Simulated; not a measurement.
# 1T-ZnBr2 monolayer in a perpendicular field, part 2 of 4

Aim: how the 1T-ZnBr2 monolayer screens a field along its normal, and what the field does to its bands. A positive field points along +c.

Plane-wave DFT, RPBE-D3(BJ), built-in PAW (the session's first sound run).

So far, gap on the k-mesh (eV): step 2 (relaxing the slab) 3.60.

**3. Atoms held, field 0**

A sawtooth potential applies the field, turning back in the middle of the vacuum. With the dipole correction the typed value is the field outside the slab. The induced dipole is small, so the SCF threshold is tight.

The cell differs from the one that the last finished run ended in (c 29.453 → 20.973 Å).

input.yaml reads:

```yaml
crystal:
  lattice:
    - [3.5865713465, 0.0, 0.0]
    - [-1.7932856732, 3.1060618985, 0.0]
    - [0.0, 0.0, 20.9730167372]
  atoms:
    - { symbol: Br, position: [0.6666666667, 0.3333333333, 0.4291228159] }
    - { symbol: Zn, position: [0.0, 0.0, 0.5] }
    - { symbol: Br, position: [0.3333333333, 0.6666666667, 0.5708771841] }
kpoints:
  mp_grid: { grid: [18, 18, 1] }
  band_path:
    path: [[0, 0, 0], [0.5, 0, 0], [0.33333333, 0.33333333, 0], [0, 0, 0]]
    npoints: 16
hamiltonian:
  xc: rpbe
  dispersion: d3bj
scf:
  occupations: { method: fermi_dirac, width: 0.02585 }
  convergence: { dr2_threshold: 1.0e-10 }
efield:
  axis: 3
  dipole_correction: true
  ramp_position: 0.97
  ramp_width: 0.06
  amplitude: 0
output:
  dos: { projected: true, e_range: [-6, 5] }
  bader: true
  write_potential: true
  write_density: true
  volumetric_format: npy
  elf: true
```

Launch:

```sh
> dft run input.yaml --threads 4 --pin off --max-ram 6144MiB --backend cpu --events-out ev --progress --plain --runs-dir out
```

Numbers of over 12 decimals in the logs are rounded to 6 here.

The log of the run:

```text
[...]
Crystal: 3 atoms, lattice volume = 233.642 Å³
Basis set: ecut = 420 eV, 4529 PW (Γ)
Bands: 17, of which v1, the nominal top of the filled ones, is band 13 counted from 1 (12 counted from 0)
Symmetry: 6 space group operations
k-points: 37 of 324 (time reversal used)
[...]
SCF iter   1: F=—  HF=-8908.752762 eV  |F-HF|=—  |Δ(HF+E_count)|=         —  Δρ=1.43e-3  dr2=7.93e-3  ethr=1.77e-3  p=0.000 e·Å  D=1.39e-14 V/Å  ΔV_dip=-0.00 eV  dr2_dipole=2.02e-9  V_vac-E_F(+/−)=4.66/4.66 eV  ⟨swp⟩=12.0  Hψ=5205  notcnv=0
efield: sawtooth ramp at fractional position 0.9700 (set: `efield.ramp_position`, or a place that a band, a saddle search or an elastic batch's reference lends), width 0.0600; the density the first Hamiltonian is built on has a dipole p = 0.000 e·Å; the dipole correction subtracts the counter field D = 1.39e-14 V/Å, which shifts the + side's vacuum level by -0.00 eV against the − side's; the planar-averaged density in the ramp window peaks in size at 5.9e-6 e/Å³
[...]
SCF iter   2: F=—  HF=-8908.757194 eV  |F-HF|=—  |Δ(HF+E_count)|=   4.43e-3  Δρ=8.34e-4  dr2=6.30e-3  ethr=3.05e-5  p=-0.000 e·Å  D=-2.79e-5 V/Å  ΔV_dip=0.00 eV  dr2_dipole=2.19e-8  V_vac-E_F(+/−)=4.80/4.80 eV  ⟨swp⟩=3.6  Hψ=1897  notcnv=0
[...]
SCF iter  10: F=-8908.756284 eV  HF=-8908.756284 eV  |F-HF|=2.46e-10  |Δ(HF+E_count)|=   1.82e-9  Δρ=1.58e-7  dr2=4.28e-11  ethr=1.00e-12  p=0.000 e·Å  D=3.38e-7 V/Å  ΔV_dip=-0.00 eV  dr2_dipole=1.15e-12  V_vac-E_F(+/−)=4.74/4.74 eV  ⟨swp⟩=3.8  Hψ=2655  notcnv=0
SCF 1 converged in 10 iterations: F = -8908.756284 eV  dr2 = 4.28e-11
[...]
NSCF: frozen V_eff on 49 k-points
efield: sawtooth ramp at fractional position 0.9700 (kept from the solve that this one continues, or follows in the run), width 0.0600; the density the first Hamiltonian is built on has a dipole p = 0.000 e·Å; the dipole correction subtracts the counter field D = 3.38e-7 V/Å, which shifts the + side's vacuum level by -0.00 eV against the − side's; the planar-averaged density in the ramp window peaks in size at 3.6e-6 e/Å³
WARN: The output density's exchange-correlation potential varies sharply where the density is thin. Do not read a vacuum level from v_tot or v_xc, or from such a field of the output density. On a cell that repeats whose density bears no net charge and no dipole along the vacuum's axis use v_es (v_loc + v_h of the components); under efield.dipole_correction with no amplitude use v_es + v_field, which holds any externa [...]
SCF converged after 10 iterations
Free energy (F): -8908.756284 eV
[...]
Internal energy: -8908.756284 eV  (E = F + TS)
E sigma→0 (E₀):  -8908.756284 eV
Fermi energy:    -1.338952 eV
Dipole field:    D = -0.000001 V/Å  (p = -0.000001 e·Å, saw-weighted, corrected)
Work function:   Φ+ = 4.7391 eV   Φ− = 4.7391 eV
Levels:          The Fermi level and band energies are counted from a zero that moves with the ramp; work functions are not
[...]
--- Band table (eV; the first three rows and the last of 37) ---
  k-point 0: bands = [... 9 lower, -3.5167, -3.5167, -3.1603, -3.1603, 0.8823, 2.5958, 3.0580, 3.1380]
  k-point 1: bands = [... 9 lower, -3.7131, -3.5805, -3.2919, -3.1572, 1.0220, 2.7491, 3.1302, 3.1694]
  k-point 2: bands = [... 9 lower, -4.1783, -3.7423, -3.6494, -3.1661, 1.3495, 3.0049, 3.2184, 3.4348]
  k-point 36: bands = [... 9 lower, -6.2841, -6.0314, -4.0711, -4.0711, 1.3013, 4.3765, 4.3765, 6.4010]
--- Bader charges: 3 sites ---
  site symbol  charge [e]  shift [e]
     0     Br     -0.5089     0.0005
     1     Zn      1.0179     0.0010
     2     Br     -0.5089     0.0005
  estimated error of the sums over rays = 4.5e-4 e
```

It took 12 s on 4 threads of Arm Neoverse V2, shared host; peak memory 0.53 GiB.

The column dr2 measures how far the density is from self-consistency, as an energy; F and HF (Harris–Foulkes) agree once it is small.

Numbers from this step:

- gap on the k-mesh: 3.601 eV
- dipole along the normal: -1.29e-6 e·Å
- gap along the path: 3.601 eV
- smallest direct gap along the path: 3.923 eV
- ionisation energy, upper face: 6.557 eV
- electron affinity, upper face: 2.956 eV
- gap, the smaller of path and mesh: 3.601 eV

Running mean over a fixed 2.8 Å (it still follows the layers) of the planar mean; the ramp of the sawtooth is left out. The electron's electrostatic potential energy less the Fermi level by z:

z (Å), electron's electrostatic potential energy less the Fermi level (eV) and a bar from the least value:
```
     2.91       4.74 ##############################
     3.35       4.74 ##############################
     3.79       4.74 ##############################
     4.08       4.74 ##############################
     4.52       4.74 ##############################
     4.95       4.74 ##############################
     5.39       4.73 ##############################
     5.83       4.72 ##############################
     6.12       4.69 ##############################
     6.55       4.55 ##############################
     6.99       3.95 ############################
     7.43       2.11 #######################
     7.86      -0.39 #################
     8.30      -2.37 ############
     8.59      -3.36 ##########
     9.03      -5.06 ######
     9.47      -6.69 #
     9.90      -7.29 
    10.34      -7.08 #
    10.63      -7.08 #
    11.07      -7.29 
    11.51      -6.69 #
    11.94      -5.06 ######
    12.38      -3.36 ##########
    12.67      -2.37 ############
    13.11      -0.39 #################
    13.55       2.11 #######################
    13.98       3.95 ############################
    14.42       4.55 ##############################
    14.86       4.69 ##############################
    15.15       4.72 ##############################
    15.58       4.73 ##############################
    16.02       4.74 ##############################
    16.46       4.74 ##############################
    16.89       4.74 ##############################
    17.19       4.74 ##############################
    17.62       4.74 ##############################
    18.06       4.74 ##############################
```

The density of states has structure finer than the step of the table below, so its rows give means over 0.25 eV, whole bins alone (the curve runs from -6 to 3.76 eV). Peaks (eV: height): -5.890: 5.09, -5.200: 3.01, -3.990: 6.76, -3.160: 3.79, -2.550: 10.9, -2.390: 4.95, 2.630: 5.61.

The density of states by energy, zero at the Fermi level of the run, which the smearing sets inside the gap; means over each step:

```csv
energy (eV),density of states (states/eV a cell)
-5.75,1.10
-5.50,1.26
-5.25,1.82
-5.00,1.04
-4.75,1.28
-4.50,1.58
-4.25,2.14
-4.00,3.75
-3.75,2.37
-3.50,2.16
-3.25,2.19
-3.00,2.56
-2.75,4.32
-2.50,5.50
-2.25,3.71
-2.00,2.16
-1.75,0.348
-1.50,0
-1.25,0
-1.00,0
-0.75,0
-0.50,0
-0.25,0
0.00,0
0.25,0
0.50,0
0.75,0
1.00,0
1.25,0
1.50,0
1.75,0.198
2.00,0.795
2.25,1.06
2.50,1.94
2.75,2.03
3.00,1.76
3.25,0.414
3.50,0
```

Projected DOS per atom over height of the atomic layer and energy from the Fermi level. Layers: Br Zn Br from below.

Values in states/eV, 22 rows by 3 columns, each cell a mean:
```
0.00 0.00 0.00
0.20 0.54 0.20
0.34 1.04 0.34
0.18 0.59 0.18
0.05 0.21 0.05
0.00 0.00 0.00
0.00 0.00 0.00
0.00 0.00 0.00
0.00 0.00 0.00
0.00 0.00 0.00
0.00 0.00 0.00
0.00 0.00 0.00
0.36 0.04 0.36
1.67 0.19 1.67
2.29 0.30 2.29
1.22 0.07 1.22
1.05 0.06 1.05
1.56 0.09 1.56
0.78 0.08 0.78
0.51 0.08 0.51
0.71 0.09 0.71
0.78 0.41 0.78
```
Columns: height of the atomic layer (Å) from 9 to 12.0; rows upwards: energy from the Fermi level (eV) from -5.96 to 3.76.

Electronic bands along the path, in eV, zero at the Fermi level of the run, which the smearing sets inside the gap:

```csv
point,band 10,band 11,band 12,band 13,band 14,band 15,band 16,band 17
Γ,-2.18,-2.18,-1.82,-1.82,2.22,3.93,4.40,4.48
halfway,-3.51,-2.98,-2.79,-1.95,2.92,4.37,5.06,5.59
M,-3.99,-3.60,-2.55,-2.14,1.78,4.53,5.74,5.82
halfway,-4.33,-4.07,-2.69,-2.53,2.36,5.36,5.99,6.49
K,-4.95,-4.69,-2.73,-2.73,2.64,5.72,5.72,7.74
halfway,-4.13,-3.11,-2.64,-2.38,3.13,4.95,4.99,6.11
Γ,-2.18,-2.18,-1.82,-1.82,2.22,3.93,4.40,4.48
```

Electrostatic potential energy in the ca plane at fractional y = 0.000, with atoms of Zn within 0.2 Å of it. With pseudopotentials it is smooth inside the atoms' cores, unlike the true potential.

Ten even steps from '0' (-27 eV) to '9' (3 eV), each cell a mean:
```
99999999999999999999983000068999999999999999
99999999999999999999986201478999999999999999
99999999999999999998888777888899999999999999
99999999999999999988778888877789999999999999
99999999999999999987778898877789999999999999
99999999999999999998788888887889999999999999
99999999999999999999887544788999999999999999
99999999999999999999984000278999999999999999
99999999999999999999972000058999999999999999
```
Columns run along c (16.0 Å, from fractional 0.08 to 0.85 of the cell; values clipped at the 3rd and 97th percentile), rows up along a (3.6 Å). Atoms in or near the plane, at fractional coordinates: Zn at (0.50, 0.00).

Valence density in the ca plane at fractional y = 0.000, with atoms of Zn within 0.2 Å of it. It is the smooth field of the valence electrons, not physical close to the nuclei.

Ten steps, logarithmic in the rise over the least value, from '0' (0 e/Å³) to '9' (30 e/Å³), each cell a mean:
```
00000000000000000000002587310000000000000000
00000000000000000000011233110000000000000000
00000000000000000001111111111100000000000000
00000000000000000001111000111110000000000000
00000000000000000011211000112110000000000000
00000000000000000001111100111110000000000000
00000000000000000000111111111000000000000000
00000000000000000000001465210000000000000000
00000000000000000000002698410000000000000000
```
Columns run along c (16.0 Å, from fractional 0.08 to 0.85 of the cell), rows up along a (3.6 Å). Atoms in or near the plane, at fractional coordinates: Zn at (0.50, 0.00).

ELF in the ca plane at fractional y = 0.000, with atoms of Zn within 0.2 Å of it. It is the smooth field of the valence electrons, not physical close to the nuclei.

Ten even steps from '0' (0.00) to '9' (0.82), each cell a mean:
```
00000000000000000000111000111000000000000000
00000000000000000112331111123321000000000000
00000000000000001467874211367775210000000000
00000000000000013689997312589997520000000000
00000000000000014799997312699998521000000000
00000000000000013578986211479986410000000000
00000000000000001245552111235543100000000000
00000000000000000001111100111100000000000000
00000000000000000000011000111000000000000000
```
Columns run along c (16.0 Å, from fractional 0.08 to 0.85 of the cell), rows up along a (3.6 Å). Atoms in or near the plane, at fractional coordinates: Zn at (0.50, 0.00).

The gap is 3.60 eV, with the valence edge 6.56 eV and the conduction edge 2.96 eV under the upper vacuum level.

**4. Single point, field 0.03 V/Å**

Edit input.yaml of step 3 so:

```diff
@@ -25,6 +25,4 @@
   ramp_width: 0.06
-  amplitude: 0
+  amplitude: 0.03
 output:
-  dos: { projected: true, e_range: [-6, 5] }
-  bader: true
   write_potential: true
@@ -32,2 +30 @@
   volumetric_format: npy
-  elf: true
```

The log of the run:

```text
[...]
Crystal: 3 atoms, lattice volume = 233.642 Å³
Basis set: ecut = 420 eV, 4529 PW (Γ)
Bands: 17, of which v1, the nominal top of the filled ones, is band 13 counted from 1 (12 counted from 0)
Symmetry: 6 space group operations
k-points: 37 of 324 (time reversal used)
[...]
--- Band table (eV; the first three rows and the last of 37) ---
  k-point 0: bands = [... 9 lower, -3.5169, -3.5169, -3.1603, -3.1603, 0.8820, 2.5940, 3.0141, 3.1788]
  k-point 1: bands = [... 9 lower, -3.7132, -3.5806, -3.2919, -3.1572, 1.0217, 2.7450, 3.0807, 3.2183]
  k-point 2: bands = [... 9 lower, -4.1783, -3.7424, -3.6494, -3.1660, 1.3492, 2.9887, 3.2232, 3.4420]
  k-point 36: bands = [... 9 lower, -6.2828, -6.0315, -4.0738, -4.0684, 1.3013, 4.3735, 4.3792, 6.3994]
[key lines of the parts left out:]
SCF converged after 12 iterations
Free energy (F): -8908.756413 eV
Fermi energy:    -1.338955 eV
Dipole field:    D = 0.006670 V/Å  (p = 0.008612 e·Å, saw-weighted, corrected)
```

Elapsed: 7.6 s, on 4 threads; peak memory 0.51 GiB; 29 s of CPU time.

The dipole is 0.00861 e·Å, and the gap 3.601 eV.

**5. Single point, field -0.03 V/Å**

Edit input.yaml of step 4 so:

```diff
@@ -25,3 +25,3 @@
   ramp_width: 0.06
-  amplitude: 0.03
+  amplitude: -0.03
 output:
```

The log of the run:

```text
[...]
Crystal: 3 atoms, lattice volume = 233.642 Å³
Basis set: ecut = 420 eV, 4529 PW (Γ)
Bands: 17, of which v1, the nominal top of the filled ones, is band 13 counted from 1 (12 counted from 0)
Symmetry: 6 space group operations
k-points: 37 of 324 (time reversal used)
[...]
--- Band table (eV; the first three rows and the last of 37) ---
  k-point 0: bands = [... 9 lower, -3.5169, -3.5169, -3.1603, -3.1603, 0.8820, 2.5940, 3.0141, 3.1788]
  k-point 1: bands = [... 9 lower, -3.7132, -3.5806, -3.2919, -3.1572, 1.0217, 2.7450, 3.0807, 3.2183]
  k-point 2: bands = [... 9 lower, -4.1783, -3.7424, -3.6494, -3.1660, 1.3492, 2.9887, 3.2232, 3.4420]
  k-point 36: bands = [... 9 lower, -6.2828, -6.0315, -4.0738, -4.0684, 1.3013, 4.3735, 4.3792, 6.3994]
[key lines of the parts left out:]
SCF converged after 12 iterations
Free energy (F): -8908.756413 eV
Fermi energy:    -1.338955 eV
Dipole field:    D = -0.006670 V/Å  (p = -0.008612 e·Å, saw-weighted, corrected)
```

Run time: 7.7 s. Hardware: 4 threads; peak memory 0.51 GiB.

The dipole is -0.00861 e·Å, and the gap 3.601 eV.

**6. Single point, field 0.15 V/Å**

Edit input.yaml of step 5 so:

```diff
@@ -25,3 +25,3 @@
   ramp_width: 0.06
-  amplitude: -0.03
+  amplitude: 0.15
 output:
```

The log of the run:

```text
[...]
Crystal: 3 atoms, lattice volume = 233.642 Å³
Basis set: ecut = 420 eV, 4529 PW (Γ)
Bands: 17, of which v1, the nominal top of the filled ones, is band 13 counted from 1 (12 counted from 0)
Symmetry: 6 space group operations
k-points: 37 of 324 (time reversal used)
[...]
--- Band table (eV; the first three rows and the last of 37) ---
  k-point 0: bands = [... 9 lower, -3.5201, -3.5201, -3.1587, -3.1587, 0.8750, 2.5149, 2.7482, 3.3666]
  k-point 1: bands = [... 9 lower, -3.7160, -3.5835, -3.2907, -3.1560, 1.0141, 2.5979, 2.8880, 3.4118]
  k-point 2: bands = [... 9 lower, -4.1802, -3.7447, -3.6487, -3.1654, 1.3406, 2.7374, 3.2429, 3.5563]
  k-point 36: bands = [... 9 lower, -6.2788, -6.0319, -4.0851, -4.0581, 1.3002, 4.3593, 4.3880, 6.3627]
[key lines of the parts left out:]
SCF converged after 12 iterations
Free energy (F): -8908.759514 eV
Fermi energy:    -1.339021 eV
Dipole field:    D = 0.033351 V/Å  (p = 0.043062 e·Å, saw-weighted, corrected)
```

It took 7.7 s on 4 threads; peak memory 0.51 GiB.

The dipole is 0.0431 e·Å, and the gap 3.599 eV.

**7. Atoms held, field 0.25 V/Å**

Edit input.yaml of step 6 so:

```diff
@@ -25,3 +25,3 @@
   ramp_width: 0.06
-  amplitude: 0.15
+  amplitude: 0.25
 output:
```

The log of the run:

```text
[...]
Crystal: 3 atoms, lattice volume = 233.642 Å³
Basis set: ecut = 420 eV, 4529 PW (Γ)
Bands: 17, of which v1, the nominal top of the filled ones, is band 13 counted from 1 (12 counted from 0)
Symmetry: 6 space group operations
k-points: 37 of 324 (time reversal used)
[...]
--- Band table (eV; the first three rows and the last of 37) ---
  k-point 0: bands = [... 9 lower, -3.5260, -3.5260, -3.1559, -3.1559, 0.8611, 2.2414, 2.6618, 3.1768]
  k-point 1: bands = [... 9 lower, -3.7210, -3.5887, -3.2886, -3.1538, 0.9990, 2.2925, 2.8331, 3.2239]
  k-point 2: bands = [... 9 lower, -4.1835, -3.7489, -3.6475, -3.1642, 1.3230, 2.4245, 3.1699, 3.4016]
  k-point 36: bands = [... 9 lower, -6.2766, -6.0326, -4.0949, -4.0500, 1.2983, 4.3448, 4.3925, 6.2984]
[key lines of the parts left out:]
SCF converged after 12 iterations
Free energy (F): -8908.765256 eV
Fermi energy:    -1.339168 eV
Dipole field:    D = 0.055594 V/Å  (p = 0.071782 e·Å, saw-weighted, corrected)
```

The job ended after 7.8 s (4 threads; peak memory 0.51 GiB; 30 s of CPU time).

The dipole is 0.0718 e·Å, and the gap 3.594 eV.

**8. Single point, field -0.25 V/Å**

Edit input.yaml of step 7 so:

```diff
@@ -25,4 +25,6 @@
   ramp_width: 0.06
-  amplitude: 0.25
+  amplitude: -0.25
 output:
+  dos: { projected: true, e_range: [-6, 5] }
+  bader: true
   write_potential: true
@@ -30 +32,2 @@
   volumetric_format: npy
+  elf: true
```

The log of the run:

```text
[...]
Crystal: 3 atoms, lattice volume = 233.642 Å³
Basis set: ecut = 420 eV, 4529 PW (Γ)
Bands: 17, of which v1, the nominal top of the filled ones, is band 13 counted from 1 (12 counted from 0)
Symmetry: 6 space group operations
k-points: 37 of 324 (time reversal used)
[...]
k-point 2: bands = [... 9 lower, -4.1835, -3.7489, -3.6475, -3.1642, 1.3230, 2.4245, 3.1699, 3.4016]
  k-point 36: bands = [... 9 lower, -6.2766, -6.0326, -4.0949, -4.0500, 1.2983, 4.3448, 4.3925, 6.2984]
--- Bader charges: 3 sites ---
  site symbol  charge [e]  shift [e]
     0     Br     -0.4994     0.0005
     1     Zn      1.0178     0.0010
     2     Br     -0.5184     0.0005
  estimated error of the sums over rays = 4.6e-4 e
[key lines of the parts left out:]
SCF converged after 12 iterations
Free energy (F): -8908.765256 eV
Fermi energy:    -1.339169 eV
Dipole field:    D = -0.055594 V/Å  (p = -0.071782 e·Å, saw-weighted, corrected)
```

The job ended after 13 s (4 threads; peak memory 0.53 GiB).

The dipole is -0.0718 e·Å, and the gap 3.594 eV.

(Part 2 of 4 ends here.)

[Logs are printed without paths, hosts, clocks, repeated set-up lines and the standing remarks that a program may print on its own settings, such as how far it seeks lower states.]

[Hosts, paths, dates, database ids (printed as entryN), source tags and the programs' standing remarks are cut or masked in the printed files.]

[Maps of the electrostatic potential energy from the program leave out the sawtooth potential of an applied field or a dipole correction, so their vacuum need not be flat; planar profiles and work functions include it.]

[The density of states shown here was stored with 400 of the rows of the run's finer table, so its peaks can read low, often by over a quarter, or be missed, and its means over a window can be off by a tenth or more.]
